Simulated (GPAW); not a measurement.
**VI3 monolayer in an electric field**

Aim: the dipole that a field along the normal induces in VI3 monolayer.

Method: GPAW, PAW setups; layer in a repeated cell with vacuum, relaxation of atoms and in-plane cell, in the first sound run; inputs show where later runs differ, in GPAW 26.7.0.

### Step 1. The structure

The cell holds 8 atoms: 6 I and 2 V. Cell: a = 7.232 Å, b = 7.232 Å, c = 19.298 Å, α = 90.0°, β = 90.0°, γ = 120.0°. Vacuum lies along c.

### Step 2. Relaxation

The atoms are relaxed first, since the surface dipole, and with it the work function, follows the positions of the outer layers.

run.py reads:

```python
import json
import numpy as np
from ase import Atoms
from ase.filters import FrechetCellFilter
from ase.optimize import BFGS
from gpaw import GPAW, PW

slab = Atoms(
    ['I', 'I', 'I', 'V', 'V', 'I', 'I', 'I'],
    positions=[
        [4.62864, 0.00000, 8.00000],
        [-2.31432, 4.00852, 8.00000],
        [1.30181, 2.25479, 8.00000],
        [-0.00000, 4.17554, 9.64895],
        [3.61613, 2.08777, 9.64895],
        [2.60361, 0.00000, 11.29791],
        [-1.30181, 2.25479, 11.29791],
        [2.31432, 4.00852, 11.29791]],
    cell=[[7.23225, 0.0, 0.0], [-3.61612, 6.26331, 0.0], [0.0, 0.0, 19.2979]],
    pbc=[True, True, True],
    magmoms=[0.0, 0.0, 0.0, 1.0, 1.0, 0.0, 0.0, 0.0])

slab.calc = GPAW(mode=PW(600), xc='PBE', kpts={'size': (6, 6, 1), 'gamma': True},
                 occupations={'name': 'fermi-dirac', 'width': 0.05}, nbands='160%',
                 convergence={'density': 1e-05}, maxiter=200,
                 symmetry={'tolerance': 1e-3}, txt='slab.txt')
result = {}
# The in-plane cell is free; stress needs a cell that repeats along all three vectors
path = []
opt = BFGS(FrechetCellFilter(slab, mask=[1, 1, 0, 0, 0, 1]), maxstep=0.2)
opt.attach(lambda: path.append((slab.get_potential_energy(), slab.positions.tolist(), slab.get_forces().tolist())))
result['relaxed'] = bool(opt.run(fmax=0.02, steps=45))
result['path'] = path
result['cell'] = slab.cell.tolist()
print('in-plane lattice', slab.cell.cellpar().round(4)[[0, 1, 5]])
energy = slab.get_potential_energy()
fermi = slab.calc.get_fermi_level()
v = slab.calc.get_electrostatic_potential().mean((0, 1)) - fermi
n = slab.calc.get_pseudo_density().mean((0, 1))
L = slab.cell[2, 2]
z = np.arange(len(v)) * L / len(v)
low, high = slab.positions[:, 2].min(), slab.positions[:, 2].max()
below, above = np.interp([low - 5.8, high + 5.8], z, v)
slopes = [np.interp(x, z, np.gradient(v, z)) for x in (low - 5.8, high + 5.8)]
eps = np.array([[slab.calc.get_eigenvalues(k, s) for k in range(len(slab.calc.get_ibz_k_points()))]
                for s in range(slab.calc.get_number_of_spins())]) - fermi
top, bottom = eps[eps < 0].max(), eps[eps > 0].min()
dipole = slab.get_dipole_moment()[2]
print(f'energy {energy:.4f} eV, Fermi level {fermi:.4f} eV, dipole {dipole:.5f} e A')
print(f'potential 5.8 A off the faces, from the Fermi level: lower {below:.4f} eV, upper {above:.4f} eV')
print(f'slope of the potential there: lower {slopes[0]:.5f}, upper {slopes[1]:.5f} eV/A')
print(f'nearest levels on the mesh: {top:.4f} and {bottom:.4f} eV')
print('magnetic moment', round(slab.get_magnetic_moment(), 3))
result.update(energy=energy, fermi=fermi, dipole=dipole, below=below, above=above, slopes=slopes, edges=[top, bottom],
              z=z.tolist(), v=v.tolist(), n=n.tolist(), positions=slab.positions.tolist(),
              forces=slab.get_forces(apply_constraint=False).tolist(), moments=slab.get_magnetic_moments().tolist())
json.dump(result, open('result.json', 'w'))
```

The run is started by

```bash
$ OMP_NUM_THREADS=1 OPENBLAS_NUM_THREADS=1 python run.py
```

Log:

```text
Step          Energy          fmax
BFGS:    0      -29.829652        0.573423
BFGS:    1      -29.864814        0.526423
BFGS:    2      -30.032693        0.134471
BFGS:    3      -30.038110        0.053418
BFGS:    4      -30.038468        0.051494
BFGS:    5      -30.039612        0.055031
BFGS:    6      -30.041099        0.052412
BFGS:    7      -30.042520        0.032013
BFGS:    8      -30.043000        0.019688
in-plane lattice [  7.1343   7.1343 120.    ]
energy -30.0111 eV, Fermi level -2.3471 eV, dipole 0.00082 e A
potential 5.8 A off the faces, from the Fermi level: lower 5.3226 eV, upper 5.3223 eV
slope of the potential there: lower 0.00002, upper 0.00011 eV/A
nearest levels on the mesh: -0.0323 and 0.0267 eV
magnetic moment 4.0
```

It took 76 min on 1 thread of Arm Neoverse V2, shared host; peak memory 1.6 GiB.

This step gave:

```yaml
dipole_along_the_normal: 8.17e-4 e·Å
levels_nearest_the_fermi_level_on_the_mesh: -0.03233, 0.02667 eV from the Fermi level
site_moments: -0.05857, -0.05857, -0.05857, 1.938, 1.938, -0.05857, -0.05857, -0.05857 μB
sum_of_the_site_moments: 3.524 μB
```

The electrostatic potential energy of an electron (without an applied field's), less the Fermi level, planar mean by z:

| z (Å) | electrostatic potential energy of an electron (without an applied field's), less the Fermi level, planar mean (eV) |
| --- | --- |
| 0.0 | 5.32 |
| 0.5 | 5.32 |
| 1.0 | 5.32 |
| 1.5 | 5.32 |
| 2.0 | 5.32 |
| 2.5 | 5.32 |
| 3.0 | 5.32 |
| 3.5 | 5.32 |
| 4.0 | 5.32 |
| 4.5 | 5.32 |
| 5.0 | 5.32 |
| 5.5 | 5.29 |
| 6.0 | 5.20 |
| 6.5 | 4.78 |
| 7.0 | 2.95 |
| 7.5 | -3.81 |
| 8.0 | -14.2 |
| 8.5 | -7.34 |
| 9.0 | -1.21 |
| 9.5 | -3.01 |
| 10.0 | -1.96 |
| 10.5 | -2.37 |
| 11.0 | -11.8 |
| 11.5 | -11.0 |
| 12.0 | -0.138 |
| 12.5 | 4.01 |
| 13.0 | 5.02 |
| 13.5 | 5.25 |
| 14.0 | 5.31 |
| 14.5 | 5.32 |
| 15.0 | 5.32 |
| 15.5 | 5.32 |
| 16.0 | 5.32 |
| 16.5 | 5.32 |
| 17.0 | 5.32 |
| 17.5 | 5.32 |
| 18.0 | 5.32 |
| 18.5 | 5.32 |
| 19.0 | 5.32 |

The pseudo valence density, planar mean oscillates, so the rows of the table below give means over windows of 1.03 Å about each position, cut where the curve ends. Its maxima inside the range that stand out by 2 % of the span (Å: e/Å³): 7.6: 0.261, 8.6: 0.296, 9.6: 0.720, 10.7: 0.296, 11.7: 0.261. Its minima: 8.1: 0.132, 9.0: 0.249, 10.3: 0.249, 11.2: 0.132.

Table of pseudo valence density, planar mean by z; means over each step:

| z (Å) | pseudo valence density, planar mean (e/Å³) |
| --- | --- |
| 3.60 | 7.7e-6 |
| 4.63 | 1.6e-4 |
| 5.66 | 0.00329 |
| 6.69 | 0.0619 |
| 7.72 | 0.198 |
| 8.75 | 0.275 |
| 9.78 | 0.502 |
| 10.81 | 0.234 |
| 11.84 | 0.191 |
| 12.87 | 0.0303 |
| 13.90 | 0.00149 |
| 14.93 | 7.2e-5 |

Site moment by atom:

| atom | site moment (μB) |
| --- | --- |
| I1 | -0.06 |
| I2 | -0.06 |
| I3 | -0.06 |
| V4 | 1.94 |
| V5 | 1.94 |
| I6 | -0.06 |
| I7 | -0.06 |
| I8 | -0.06 |

The relaxation lowered the energy of the cell by 0.225 eV (energies extrapolated to zero smearing; the optimiser's log prints free energies). The largest force left on a free atom is 0.0086 eV/Å.

### Step 3. The slab's potential

The work function is the vacuum plateau of the electrostatic potential less the Fermi level; a dipole layer lets the two faces have plateaus of their own.

This step: GPAW, PAW setups; slab in vacuum (GPAW 26.7.0).

The cell differs from the one that the last finished run ended in (c 19.298 → 19.184 Å).

run.py reads:

```python
import json
import numpy as np
from ase import Atoms
from gpaw import GPAW, PW

slab = Atoms(
    ['I', 'I', 'I', 'V', 'V', 'I', 'I', 'I'],
    positions=[
        [4.49674, 0.00000, 8.00000],
        [-2.24837, 3.89429, 8.00000],
        [1.31880, 2.28421, 8.00000],
        [0.00000, 4.11901, 9.59201],
        [3.56717, 2.05950, 9.59201],
        [2.63759, 0.00000, 11.18403],
        [-1.31880, 2.28421, 11.18403],
        [2.24837, 3.89429, 11.18403]],
    cell=[[7.13433, 0.0, 0.0], [-3.56716, 6.17851, 0.0], [0.0, 0.0, 19.184]],
    pbc=[True, True, False],
    magmoms=[0.0, 0.0, 0.0, 1.0, 1.0, 0.0, 0.0, 0.0])

slab.calc = GPAW(mode=PW(400), xc='PBE', kpts={'size': (6, 6, 1), 'gamma': True},
                 occupations={'name': 'fermi-dirac', 'width': 0.05}, nbands='160%',
                 convergence={'density': 1e-05}, maxiter=200,
                 poissonsolver={'dipolelayer': 'xy'},
                 symmetry={'tolerance': 1e-3}, txt='slab.txt')
result = {}
energy = slab.get_potential_energy()
fermi = slab.calc.get_fermi_level()
v = slab.calc.get_electrostatic_potential().mean((0, 1)) - fermi
n = slab.calc.get_pseudo_density().mean((0, 1))
L = slab.cell[2, 2]
z = np.arange(len(v)) * L / len(v)
low, high = slab.positions[:, 2].min(), slab.positions[:, 2].max()
below, above = np.interp([low - 5.8, high + 5.8], z, v)
slopes = [np.interp(x, z, np.gradient(v, z)) for x in (low - 5.8, high + 5.8)]
eps = np.array([[slab.calc.get_eigenvalues(k, s) for k in range(len(slab.calc.get_ibz_k_points()))]
                for s in range(slab.calc.get_number_of_spins())]) - fermi
top, bottom = eps[eps < 0].max(), eps[eps > 0].min()
dipole = slab.get_dipole_moment()[2]
print(f'energy {energy:.4f} eV, Fermi level {fermi:.4f} eV, dipole {dipole:.5f} e A')
print(f'potential 5.8 A off the faces, from the Fermi level: lower {below:.4f} eV, upper {above:.4f} eV')
print(f'slope of the potential there: lower {slopes[0]:.5f}, upper {slopes[1]:.5f} eV/A')
print(f'nearest levels on the mesh: {top:.4f} and {bottom:.4f} eV')
print('magnetic moment', round(slab.get_magnetic_moment(), 3))
result.update(energy=energy, fermi=fermi, dipole=dipole, below=below, above=above, slopes=slopes, edges=[top, bottom],
              z=z.tolist(), v=v.tolist(), n=n.tolist(), positions=slab.positions.tolist(),
              forces=slab.get_forces(apply_constraint=False).tolist(), moments=slab.get_magnetic_moments().tolist())
json.dump(result, open('result.json', 'w'))
```

Log:

```text
energy -29.9691 eV, Fermi level -2.3279 eV, dipole 0.00149 e A
potential 5.8 A off the faces, from the Fermi level: lower 5.3229 eV, upper 5.3189 eV
slope of the potential there: lower -0.00004, upper 0.00004 eV/A
nearest levels on the mesh: -0.0319 and 0.0265 eV
magnetic moment 4.0
```

Elapsed: 6.5 min, on 1 thread; peak memory 0.67 GiB.

This step gave:

```
dipole along the normal                    : 0.001494 e·Å
levels nearest the Fermi level on the mesh : -0.03194, 0.02648 eV from the Fermi level
upper work function                        : 5.319 eV
lower work function                        : 5.323 eV
site moments                               : -0.05856, -0.05856, -0.05856, 1.936, 1.936, -0.05856, -0.05856, -0.05856 μB
sum of the site moments                    : 3.520 μB
```

Electrostatic potential energy of an electron (without an applied field's), less the Fermi level, planar mean against z:

| z (Å) | electrostatic potential energy of an electron (without an applied field's), less the Fermi level, planar mean (eV) |
| --- | --- |
| 0 | 5.32 |
| 1 | 5.32 |
| 2 | 5.32 |
| 3 | 5.32 |
| 4 | 5.32 |
| 5 | 5.31 |
| 6 | 5.17 |
| 7 | 2.52 |
| 8 | -14.4 |
| 9 | -1.18 |
| 10 | -1.67 |
| 11 | -12.8 |
| 12 | 0.623 |
| 13 | 5.07 |
| 14 | 5.31 |
| 15 | 5.32 |
| 16 | 5.32 |
| 17 | 5.32 |
| 18 | 5.32 |
| 19 | 5.32 |

The pseudo valence density, planar mean oscillates, so the rows of the table below give means over windows of 1.07 Å about each position, cut where the curve ends. Its maxima inside the range that stand out by 2 % of the span (Å: e/Å³): 7.5: 0.258, 8.5: 0.297, 9.6: 0.720, 10.7: 0.297, 11.7: 0.258. Its minima: 7.9: 0.145, 9.0: 0.250, 10.2: 0.250, 11.3: 0.145.

Pseudo valence density, planar mean against z; means over each step:

| z (Å) | pseudo valence density, planar mean (e/Å³) |
| --- | --- |
| 3.74 | 1.4e-5 |
| 4.81 | 3.3e-4 |
| 5.88 | 0.00785 |
| 6.95 | 0.123 |
| 8.02 | 0.212 |
| 9.09 | 0.400 |
| 10.16 | 0.374 |
| 11.23 | 0.209 |
| 12.30 | 0.108 |
| 13.37 | 0.00632 |
| 14.44 | 2.7e-4 |
| 15.51 | 1.2e-5 |

The potential is flat to 4.2e-5 eV/Å where it is read, so the vacuum is wide enough.

### Step 4. In a field

A uniform field along the normal polarises the slab; the atoms stay fixed, so this is the electronic response alone.

Edit run.py of step 3 so:

```diff
@@ -4,2 +4,3 @@
 from gpaw import GPAW, PW
+from gpaw.external import ConstantElectricField
 
@@ -24,2 +25,3 @@
                  poissonsolver={'dipolelayer': 'xy'},
+                 external=ConstantElectricField(-0.2, [0, 0, 1]),
                  symmetry={'tolerance': 1e-3}, txt='slab.txt')
```

Log:

```text
energy -29.9953 eV, Fermi level -2.3292 eV, dipole -0.26177 e A
potential 5.8 A off the faces, from the Fermi level: lower 4.7859 eV, upper 5.8605 eV
slope of the potential there: lower -0.00003, upper 0.00005 eV/A
nearest levels on the mesh: -0.0316 and 0.0258 eV
magnetic moment 4.0
```

Run time: 20 min. Hardware: 1 thread; peak memory 1.1 GiB.

This step gave:

- dipole along the normal: -0.2618 e·Å
- levels nearest the Fermi level on the mesh: -0.03160, 0.02576 eV from the Fermi level
- site moments: -0.06138, -0.06143, -0.06143, 1.936, 1.936, -0.05578, -0.05583, -0.05583 μB
- potential below the slab, the applied field's own ramp left out: 4.786 eV from the Fermi level
- potential above the slab, the applied field's own ramp left out: 5.861 eV from the Fermi level

The electrostatic potential energy of an electron (without an applied field's), less the Fermi level, planar mean by z:

| z (Å) | electrostatic potential energy of an electron (without an applied field's), less the Fermi level, planar mean (eV) |
| --- | --- |
| 0.0 | 5.32 |
| 0.5 | 4.79 |
| 1.0 | 4.79 |
| 1.5 | 4.79 |
| 2.0 | 4.79 |
| 2.5 | 4.79 |
| 3.0 | 4.79 |
| 3.5 | 4.79 |
| 4.0 | 4.79 |
| 4.5 | 4.78 |
| 5.0 | 4.78 |
| 5.5 | 4.76 |
| 6.0 | 4.65 |
| 6.5 | 4.17 |
| 7.0 | 2.06 |
| 7.5 | -5.53 |
| 8.0 | -14.7 |
| 8.5 | -6.35 |
| 9.0 | -1.29 |
| 9.5 | -3.22 |
| 10.0 | -1.60 |
| 10.5 | -2.91 |
| 11.0 | -12.5 |
| 11.5 | -9.31 |
| 12.0 | 1.06 |
| 12.5 | 4.70 |
| 13.0 | 5.59 |
| 13.5 | 5.79 |
| 14.0 | 5.84 |
| 14.5 | 5.86 |
| 15.0 | 5.86 |
| 15.5 | 5.86 |
| 16.0 | 5.86 |
| 16.5 | 5.86 |
| 17.0 | 5.86 |
| 17.5 | 5.86 |
| 18.0 | 5.86 |
| 18.5 | 5.86 |
| 19.0 | 5.60 |

Force by atom:

| atom | x (eV/Å) | y (eV/Å) | z (eV/Å) | size |
| --- | --- | --- | --- | --- |
| I1 | -0.0134 | 0.0000 | 0.0153 | 0.0203 |
| I2 | 0.0064 | -0.0113 | 0.0157 | 0.0204 |
| I3 | 0.0063 | 0.0113 | 0.0157 | 0.0204 |
| V4 | 0.0000 | 0.0001 | -0.0753 | 0.0753 |
| V5 | -0.0001 | -0.0001 | -0.0753 | 0.0753 |
| I6 | -0.0164 | 0.0000 | 0.0351 | 0.0387 |
| I7 | 0.0086 | -0.0144 | 0.0347 | 0.0386 |
| I8 | 0.0085 | 0.0145 | 0.0347 | 0.0386 |

The dipole is now -0.262 e Å, against 0.0015 in the run without a field.

### Step 5. In a field

Edit run.py of step 4 so:

```diff
@@ -25,3 +25,3 @@
                  poissonsolver={'dipolelayer': 'xy'},
-                 external=ConstantElectricField(-0.2, [0, 0, 1]),
+                 external=ConstantElectricField(-0.1, [0, 0, 1]),
                  symmetry={'tolerance': 1e-3}, txt='slab.txt')
```

Log:

```text
energy -29.9757 eV, Fermi level -2.3282 eV, dipole -0.13086 e A
potential 5.8 A off the faces, from the Fermi level: lower 5.0529 eV, upper 5.5901 eV
slope of the potential there: lower -0.00004, upper 0.00005 eV/A
nearest levels on the mesh: -0.0318 and 0.0259 eV
magnetic moment 4.0
```

Elapsed: 21 min, on 1 thread; peak memory 1.1 GiB.

This step gave:

```
dipole along the normal                                         : -0.1309 e·Å
levels nearest the Fermi level on the mesh                      : -0.03180, 0.02588 eV from the Fermi level
site moments                                                    : -0.05994, -0.05999, -0.05999, 1.936, 1.936, -0.05714, -0.05719, -0.05719 μB
potential below the slab, the applied field's own ramp left out : 5.053 eV from the Fermi level
potential above the slab, the applied field's own ramp left out : 5.590 eV from the Fermi level
```

Electrostatic potential energy of an electron (without an applied field's), less the Fermi level, planar mean against z:

z (Å), electrostatic potential energy of an electron (without an applied field's), less the Fermi level, planar mean (eV) and a bar from the least value:
```
      0.0        5.3 ##############################
      0.5        5.1 #############################
      1.0        5.1 #############################
      1.5        5.1 #############################
      2.0        5.1 #############################
      2.5        5.1 #############################
      3.0        5.1 #############################
      3.5        5.1 #############################
      4.0        5.1 #############################
      4.5        5.1 #############################
      5.0        5.0 #############################
      5.5        5.0 #############################
      6.0        4.9 #############################
      6.5        4.4 ############################
      7.0        2.3 #########################
      7.5       -5.3 ##############
      8.0      -14.6 
      8.5       -6.2 ############
      9.0       -1.2 ####################
      9.5       -3.2 #################
     10.0       -1.6 ###################
     10.5       -3.0 #################
     11.0      -12.7 ###
     11.5       -9.5 ########
     12.0        0.8 #######################
     12.5        4.4 ############################
     13.0        5.3 ##############################
     13.5        5.5 ##############################
     14.0        5.6 ##############################
     14.5        5.6 ##############################
     15.0        5.6 ##############################
     15.5        5.6 ##############################
     16.0        5.6 ##############################
     16.5        5.6 ##############################
     17.0        5.6 ##############################
     17.5        5.6 ##############################
     18.0        5.6 ##############################
     18.5        5.6 ##############################
     19.0        5.5 ##############################
```

The dipole is now -0.131 e Å, against 0.0015 in the run without a field.

### Step 6. Field on

Edit run.py of step 5 so:

```diff
@@ -25,3 +25,3 @@
                  poissonsolver={'dipolelayer': 'xy'},
-                 external=ConstantElectricField(-0.1, [0, 0, 1]),
+                 external=ConstantElectricField(-0.05, [0, 0, 1]),
                  symmetry={'tolerance': 1e-3}, txt='slab.txt')
```

Log:

```text
energy -29.9708 eV, Fermi level -2.3280 eV, dipole -0.06543 e A
potential 5.8 A off the faces, from the Fermi level: lower 5.1868 eV, upper 5.4554 eV
slope of the potential there: lower -0.00004, upper 0.00004 eV/A
nearest levels on the mesh: -0.0318 and 0.0259 eV
magnetic moment 4.0
```

The job ended after 21 min (1 thread; peak memory 1.1 GiB).

The electrostatic potential energy of an electron (without an applied field's), less the Fermi level, planar mean by z:

| z (Å) | electrostatic potential energy of an electron (without an applied field's), less the Fermi level, planar mean (eV) |
| --- | --- |
| 0.0 | 5.32 |
| 0.5 | 5.19 |
| 1.0 | 5.19 |
| 1.5 | 5.19 |
| 2.0 | 5.19 |
| 2.5 | 5.19 |
| 3.0 | 5.19 |
| 3.5 | 5.19 |
| 4.0 | 5.19 |
| 4.5 | 5.18 |
| 5.0 | 5.18 |
| 5.5 | 5.15 |
| 6.0 | 5.04 |
| 6.5 | 4.55 |
| 7.0 | 2.41 |
| 7.5 | -5.24 |
| 8.0 | -14.5 |
| 8.5 | -6.19 |
| 9.0 | -1.21 |
| 9.5 | -3.20 |
| 10.0 | -1.65 |
| 10.5 | -3.03 |
| 11.0 | -12.7 |
| 11.5 | -9.57 |
| 12.0 | 0.733 |
| 12.5 | 4.33 |
| 13.0 | 5.20 |
| 13.5 | 5.40 |
| 14.0 | 5.44 |
| 14.5 | 5.45 |
| 15.0 | 5.45 |
| 15.5 | 5.46 |
| 16.0 | 5.46 |
| 16.5 | 5.46 |
| 17.0 | 5.46 |
| 17.5 | 5.46 |
| 18.0 | 5.46 |
| 18.5 | 5.46 |
| 19.0 | 5.39 |

### Step 7. Field on

Edit run.py of step 6 so:

```diff
@@ -25,3 +25,3 @@
                  poissonsolver={'dipolelayer': 'xy'},
-                 external=ConstantElectricField(-0.05, [0, 0, 1]),
+                 external=ConstantElectricField(0.05, [0, 0, 1]),
                  symmetry={'tolerance': 1e-3}, txt='slab.txt')
```

Log:

```text
energy -29.9708 eV, Fermi level -2.3280 eV, dipole 0.06542 e A
potential 5.8 A off the faces, from the Fermi level: lower 5.4553 eV, upper 5.1868 eV
slope of the potential there: lower -0.00004, upper 0.00004 eV/A
nearest levels on the mesh: -0.0318 and 0.0259 eV
magnetic moment 4.0
```

It took 22 min on 1 thread; peak memory 1.1 GiB.

### Step 8. Field on

Edit run.py of step 7 so:

```diff
@@ -25,3 +25,3 @@
                  poissonsolver={'dipolelayer': 'xy'},
-                 external=ConstantElectricField(0.05, [0, 0, 1]),
+                 external=ConstantElectricField(0.1, [0, 0, 1]),
                  symmetry={'tolerance': 1e-3}, txt='slab.txt')
```

Log:

```text
energy -29.9757 eV, Fermi level -2.3282 eV, dipole 0.13085 e A
potential 5.8 A off the faces, from the Fermi level: lower 5.5901 eV, upper 5.0529 eV
slope of the potential there: lower -0.00005, upper 0.00004 eV/A
nearest levels on the mesh: -0.0318 and 0.0259 eV
magnetic moment 4.0
```

Elapsed: 21 min, on 1 thread; peak memory 1.1 GiB.

The dipole is now 0.131 e Å, against 0.0015 in the run without a field.

[end of part 1 of 2]

[Logs are printed without paths, hosts, clocks, repeated set-up lines and the standing remarks that a program may print on its own settings, such as how far it seeks lower states.]

[Hosts, paths, dates, database ids (printed as entryN), source tags and the programs' standing remarks are cut or masked in the printed files.]
